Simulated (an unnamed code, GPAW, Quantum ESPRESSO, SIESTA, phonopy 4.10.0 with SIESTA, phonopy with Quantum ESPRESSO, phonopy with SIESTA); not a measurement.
# RbSbS3 (Pm-3m): zone-centre modes from displaced atoms, part 2 of 2

Wanted: relaxed cell and Γ modes of RbSbS3 (Pm-3m), from more than one program.

Quantum ESPRESSO 7.5; DFT LDA, scalar-relativistic, plane waves, JTH PAW pseudopotentials (first level; the others are named where they enter).

So far. Step 5 (From forces to phonons, Quantum ESPRESSO LDA (own cell)): The lowest optical mode at Γ is imaginary, 84i cm⁻¹. Step 7 (Displaced cells, SIESTA LDA DZP): The largest force components lie between 0.015 and 0.055 eV/Å.

The structure was built from a prototype and need not be the compound's stable phase.

## Step 8: Force constants by phonopy, SIESTA LDA DZP

Level of this step: DFT LDA, numerical atomic orbitals (DZP), PseudoDojo norm-conserving pseudopotentials converted to PSML (phonopy 4.10.0 with SIESTA).

phonons.py

```python
import numpy as np
import phonopy

ph = phonopy.load('phonopy_disp.yaml', produce_fc=False, is_nac=False)
f = np.load('forces.npy')
ph.forces = f - f.mean(axis=1, keepdims=True)
ph.produce_force_constants()
ph.symmetrize_force_constants()
ph.run_qpoints([[0, 0, 0]])
print('THz', np.round(ph.qpoints.frequencies[0], 3))
ph.set_irreps([0, 0, 0], degeneracy_tolerance=0.05)
ph.show_irreps()
```

On the command line:

```console
> python phonons.py
```

Output:

```text
THz [-3.013 -3.013 -3.013 -1.091 -1.091 -1.091 -0.     0.     0.     2.648
  2.648  2.648  7.933  7.933  7.933]

-------------------------------
  Irreducible representations
-------------------------------
q-point: [0. 0. 0.]
Point group: m-3m
Point group at q-point: m-3m

Original rotation matrices:

     1         2         3         4         5         6
 --------  --------  --------  --------  --------  --------
  1  0  0  -1  0  0   0 -1  0   0  1  0  -1  0  0   1  0  0
  0  1  0   0 -1  0   1  0  0  -1  0  0   0 -1  0   0  1  0
  0  0  1   0  0 -1   0  0  1   0  0 -1   0  0  1   0  0 -1

     7         8         9        10        11        12
 --------  --------  --------  --------  --------  --------
  0  1  0   0 -1  0   1  0  0  -1  0  0   0 -1  0   0  1  0
 -1  0  0   1  0  0   0 -1  0   0  1  0  -1  0  0   1  0  0
  0  0  1   0  0 -1   0  0 -1   0  0  1   0  0 -1   0  0  1

    13        14        15        16        17        18
 --------  --------  --------  --------  --------  --------
 -1  0  0   1  0  0   0  1  0   0 -1  0   0  0  1   0  0 -1
  0  1  0   0 -1  0   1  0  0  -1  0  0   1  0  0  -1  0  0
  0  0 -1   0  0  1   0  0 -1   0  0  1   0  1  0   0 -1  0

    19        20        21        22        23        24
 --------  --------  --------  --------  --------  --------
  0  0  1   0  0 -1   0  0  1   0  0 -1   0  0  1   0  0 -1
  0 -1  0   0  1  0  -1  0  0   1  0  0   0  1  0   0 -1  0
  1  0  0  -1  0  0   0 -1  0   0  1  0  -1  0  0   1  0  0

    25        26        27        28        29        30
 --------  --------  --------  --------  --------  --------
  0  0 -1   0  0  1   0  0 -1   0  0  1   0  0 -1   0  0  1
  1  0  0  -1  0  0   0 -1  0   0  1  0  -1  0  0   1  0  0
  0 -1  0   0  1  0  -1  0  0   1  0  0   0  1  0   0 -1  0

    31        32        33        34        35        36
 --------  --------  --------  --------  --------  --------
  0  0 -1   0  0  1   0  1  0   0 -1  0   1  0  0  -1  0  0
[...]
37        38        39        40        41        42
 --------  --------  --------  --------  --------  --------
[...]
43        44        45        46        47        48
 --------  --------  --------  --------  --------  --------
[...]
Transformation matrix:

 1.000  0.000  0.000
 0.000  1.000  0.000
 0.000  0.000  1.000

Rotation matrices after transformation matrix:

     E         i        C4        S4       C4^2       sgh
 --------  --------  --------  --------  --------  --------
[...]
C4        S4       C4^2       sgh       C2        sgd
 --------  --------  --------  --------  --------  --------
[...]
C4^2       sgh       C2        sgd       C3        S6
 --------  --------  --------  --------  --------  --------
[...]
C2        sgd       C3        S6        C4        S4
 --------  --------  --------  --------  --------  --------
[...]
C3        S6        C2        sgd       C3        S6
 --------  --------  --------  --------  --------  --------
[...]
C4        S4        C3        S6        C4        S4
 --------  --------  --------  --------  --------  --------
[...]
0  1  0   0 -1  0   0  0  1   0  0 -1   0  0  1   0  0 -1
  1  0  0  -1  0  0   1  0  0  -1  0  0   0 -1  0   0  1  0

    C3        S6        C2        sgd       C3        S6
 --------  --------  --------  --------  --------  --------
  0 -1  0   0  1  0  -1  0  0   1  0  0   0 -1  0   0  1  0
  0  0  1   0  0 -1   0  0  1   0  0 -1   0  0 -1   0  0  1
 -1  0  0   1  0  0   0  1  0   0 -1  0   1  0  0  -1  0  0

    C2        sgd       C3        S6        C4        S4
 --------  --------  --------  --------  --------  --------
 -1  0  0   1  0  0   0  1  0   0 -1  0   1  0  0  -1  0  0
  0  0 -1   0  0  1   0  0 -1   0  0  1   0  0 -1   0  0  1
  0 -1  0   0  1  0  -1  0  0   1  0  0   0  1  0   0 -1  0

Character table:

  1 (  -3.013): T1u
    ( 3,   0.0) ( 3, 180.0) ( 1,   0.0) ( 1, 180.0) ( 1, 180.0) ( 1,   0.0)
    ( 1,   0.0) ( 1, 180.0) ( 1, 180.0) ( 1,   0.0) ( 1, 180.0) ( 1,   0.0)
    ( 1, 180.0) ( 1,   0.0) ( 1, 180.0) ( 1,   0.0) ( 0,   0.0) ( 0,   0.0)
    ( 1, 180.0) ( 1,   0.0) ( 0,   0.0) ( 0,   0.0) ( 1,   0.0) ( 1, 180.0)
    ( 0,   0.0) ( 0,   0.0) ( 1, 180.0) ( 1,   0.0) ( 0,   0.0) ( 0,   0.0)
    ( 1,   0.0) ( 1, 180.0) ( 0,   0.0) ( 0,   0.0) ( 1,   0.0) ( 1, 180.0)
    ( 0,   0.0) ( 0,   0.0) ( 1, 180.0) ( 1,   0.0) ( 0,   0.0) ( 0,   0.0)
    ( 1, 180.0) ( 1,   0.0) ( 0,   0.0) ( 0,   0.0) ( 1,   0.0) ( 1, 180.0)

  4 (  -1.091): T2u
    ( 3,   0.0) ( 3, 180.0) ( 1, 180.0) ( 1,   0.0) ( 1, 180.0) ( 1,   0.0)
    ( 1, 180.0) ( 1,   0.0) ( 1, 180.0) ( 1,   0.0) ( 1,   0.0) ( 1, 180.0)
    ( 1, 180.0) ( 1,   0.0) ( 1,   0.0) ( 1, 180.0) ( 0,   0.0) ( 0,   0.0)
    ( 1,   0.0) ( 1, 180.0) ( 0,   0.0) ( 0,   0.0) ( 1, 180.0) ( 1,   0.0)
    ( 0,   0.0) ( 0,   0.0) ( 1,   0.0) ( 1, 180.0) ( 0,   0.0) ( 0,   0.0)
    ( 1, 180.0) ( 1,   0.0) ( 0,   0.0) ( 0,   0.0) ( 1, 180.0) ( 1,   0.0)
    ( 0,   0.0) ( 0,   0.0) ( 1,   0.0) ( 1, 180.0) ( 0,   0.0) ( 0,   0.0)
    ( 1,   0.0) ( 1, 180.0) ( 0,   0.0) ( 0,   0.0) ( 1, 180.0) ( 1,   0.0)

  7 (  -0.000): T1u
[...]
10 (   2.648): T1u
[...]
13 (   7.933): T1u
    ( 3,   0.0) ( 3, 180.0) ( 1,   0.0) ( 1, 180.0) ( 1, 180.0) ( 1,   0.0)
    ( 1,   0.0) ( 1, 180.0) ( 1, 180.0) ( 1,   0.0) ( 1, 180.0) ( 1,   0.0)
    ( 1, 180.0) ( 1,   0.0) ( 1, 180.0) ( 1,   0.0) ( 0,   0.0) ( 0,   0.0)
    ( 1, 180.0) ( 1,   0.0) ( 0,   0.0) ( 0,   0.0) ( 1,   0.0) ( 1, 180.0)
    ( 0,   0.0) ( 0,   0.0) ( 1, 180.0) ( 1,   0.0) ( 0,   0.0) ( 0,   0.0)
    ( 1,   0.0) ( 1, 180.0) ( 0,   0.0) ( 0,   0.0) ( 1,   0.0) ( 1, 180.0)
    ( 0,   0.0) ( 0,   0.0) ( 1, 180.0) ( 1,   0.0) ( 0,   0.0) ( 0,   0.0)
    ( 1, 180.0) ( 1,   0.0) ( 0,   0.0) ( 0,   0.0) ( 1,   0.0) ( 1, 180.0)
```

Numbers from this step:

- highest optical zone-centre mode (no LO-TO term): 264.6 cm⁻¹
- lowest optical zone-centre mode: -100.5 cm⁻¹

No LO-TO term; unit eigenvectors of the mass-weighted matrix. The modes at Γ (shares of kinetic energy by element, %) (negative means imaginary):

| mode | frequency (cm⁻¹) | symmetry | Rb % | Sb % | S % |
| --- | --- | --- | --- | --- | --- |
| 1 | -100.5 | T1u | 4 | 40 | 56 |
| 2 | -100.5 | T1u | 4 | 40 | 56 |
| 3 | -100.5 | T1u | 4 | 40 | 56 |
| 4 | -36.4 | T2u | 0 | 0 | 100 |
| 5 | -36.4 | T2u | 0 | 0 | 100 |
| 6 | -36.4 | T2u | 0 | 0 | 100 |
| 7 | 0.0 | T1u | 28 | 40 | 32 |
| 8 | 0.0 | T1u | 28 | 40 | 32 |
| 9 | 0.0 | T1u | 28 | 40 | 32 |
| 10 | 88.3 | T1u | 68 | 6 | 26 |
| 11 | 88.3 | T1u | 68 | 6 | 26 |
| 12 | 88.3 | T1u | 68 | 6 | 26 |
| 13 | 264.6 | T1u | 0 | 13 | 87 |
| 14 | 264.6 | T1u | 0 | 13 | 87 |
| 15 | 264.6 | T1u | 0 | 13 | 87 |

The highest optical mode goes from 217 cm⁻¹ in the first level to 265 cm⁻¹ in the same cell.

## Step 9: The two compared: Quantum ESPRESSO LDA JTH PAW 40 (own cell) and SIESTA LDA DZP

Both runs label their modes, so like is set beside like.

Numbers from this step:

```
root-mean-square difference : 26.44 cm⁻¹
largest difference          : 47.54 cm⁻¹
```

Optical modes, paired by symmetry label. Frequencies side by side, by row:

| q (reciprocal lattice) | mode | Quantum ESPRESSO LDA JTH PAW 40 (own cell) (cm⁻¹) | SIESTA LDA DZP (cm⁻¹) |
| --- | --- | --- | --- |
| 0 0 0 | 1 | -83.86 | -100.5 |
| 0 0 0 | 2 | -83.86 | -100.5 |
| 0 0 0 | 3 | -83.86 | -100.5 |
| 0 0 0 | 4 | -23.89 | -36.4 |
| 0 0 0 | 5 | -23.89 | -36.4 |
| 0 0 0 | 6 | -23.89 | -36.4 |
| 0 0 0 | 10 | 78.2 | 88.34 |
| 0 0 0 | 11 | 78.2 | 88.34 |
| 0 0 0 | 12 | 78.2 | 88.34 |
| 0 0 0 | 13 | 217.1 | 264.6 |
| 0 0 0 | 14 | 217.1 | 264.6 |
| 0 0 0 | 15 | 217.1 | 264.6 |

The largest difference on the solved modes is 47.5 cm⁻¹, 22 % of the first level's highest frequency, on a mode that goes from 217 to 265 cm⁻¹.

## Step 10: The ladder

Results are set side by side.

Optical modes at the zone centre, no LO-TO term. Levels:

| level | volume (Å³/atom) | highest (cm⁻¹) | median (cm⁻¹) | lowest optical (cm⁻¹) | imaginary modes |
| --- | --- | --- | --- | --- | --- |
| Quantum ESPRESSO LDA JTH PAW 40 (own cell) | 25.34 | 217.1 | 27.2 | -83.9 | 6 |
| SIESTA LDA DZP | 25.34 | 264.6 | 26 | -100.5 | 6 |

The highest mode spans 217.1 to 264.6 cm⁻¹ over the rows.

## Step 11: What came out

| Property | Result |
| --- | --- |
| space group after relaxation | Pm-3m |
| highest and lowest optical mode, Quantum ESPRESSO LDA JTH PAW 40 (own cell) | 217 and -84 cm⁻¹ |
| highest and lowest optical mode, SIESTA LDA DZP | 265 and -100 cm⁻¹ |
| highest optical zone-centre mode (no LO-TO term) (first level) | 217.1 cm⁻¹ |

In words: With Quantum ESPRESSO LDA the optical modes of RbSbS3 at the zone centre run from 84i to 217 cm⁻¹, so the structure is a saddle point at this level. In the first level's cell, SIESTA LDA DZP misses Quantum ESPRESSO LDA JTH PAW 40 by 12 % of its highest frequency (root mean square). Imaginary modes count as negative numbers here; near zero a small change of the force constants moves a frequency far, so these shares overstate differences in soft modes and another measure could rank the levels otherwise. No phonons were obtained from GPAW LDA dzp. Every level has imaginary modes at the zone centre, so this structure is a saddle point. These are harmonic frequencies at zero temperature: anharmonic shifts and linewidths and thermal expansion are left out. Spin-orbit coupling is left out, which can matter for the heavy elements here. The functional closes or nearly closes the gap here, so the crystal was run with smearing as for a metal, whatever it is in nature. The unnamed code's run uses PAW files made for PBE under another functional. The structure is a hypothetical one, built on a prototype. The electrons are smeared by 0.1 eV in the forces, which acts like an electron temperature; in a metal or semimetal, modes can move by several per cent with it and with the k mesh.

Wall times in the study that this comes from, which may hold more runs than are used here (LDA, RbSbS3, 5 atoms), all on 4 threads of Arm Neoverse V1, shared host:

| program | run | k-mesh | cutoff | basis | supercell | wall time |
| --- | --- | --- | --- | --- | --- | --- |
| unnamed code | SCF | 4×4×4 | 420 eV | – | – | 0.72 s |

[Host names and launcher messages were left out of these logs when they were recorded.]

[Logs are printed without paths, hosts, clocks, repeated set-up lines and the standing remarks that a program may print on its own settings, such as how far it seeks lower states.]

[Hosts, paths, dates, database ids (printed as entryN), source tags and the programs' standing remarks are cut or masked in the printed files.]
